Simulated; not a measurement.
# Calculated records

**Ti-Re-Ti stack of (111) layers: lattice stability ahead of a resistivity run**

The cell holds 3 atoms: 2 Ti and 1 Re. Its edges and angles: a = 2.723 Å, b = 2.723 Å, c = 32.781 Å, α = 90.0°, β = 90.0°, γ = 120.0°. Vacuum lies along c.

| Item | Value |
| --- | --- |
| method | DFT PBEsol, scalar-relativistic, plane waves, PAW; PAW set soft_1 |
| program | unnamed code |
| settings of one run | cutoff 420 eV, 9×9×1 k-mesh, Methfessel-Paxton occupations, smearing width 0.2 eV, 3×3×1 q-mesh, PAW set soft 1 |
| cost | 6 runs, 4.4 min in all on 8 threads of Arm Neoverse V2, shared host (the runs of this entry) |
| notes | Values taken over the cell’s volume include its vacuum. The program’s warnings: eigensolver not converged, symmetry narrowed by fft grid and vibrations at or below zero. No spin–orbit coupling, which matters for Re. The structure is a hand-built model. The structure was built by hand as an ordered model, and its stability against other phases was not tested. |
| phonon run of the rows without a label of their own | PBEsol, q 3×3×1, k 9×9×1 |
| softest mode on the q mesh | -124 cm⁻¹ at q = (-0.333, 0, 0) |
| highest frequency, solved or plainly interpolated | 239 cm⁻¹ |

The lattice is dynamically unstable at this level: a mode at q = (-0.333, 0, 0) is imaginary, 124i cm⁻¹, so no harmonic coupling constant or resistivity is defined for this structure. These meshes are coarse, and single modes of a metal can move by tens of cm⁻¹ with the k mesh. Spin–orbit coupling, left out here, matters for Re.

[Hosts, paths, dates, database ids (printed as entryN), source tags and the programs' standing remarks are cut or masked in the printed files.]
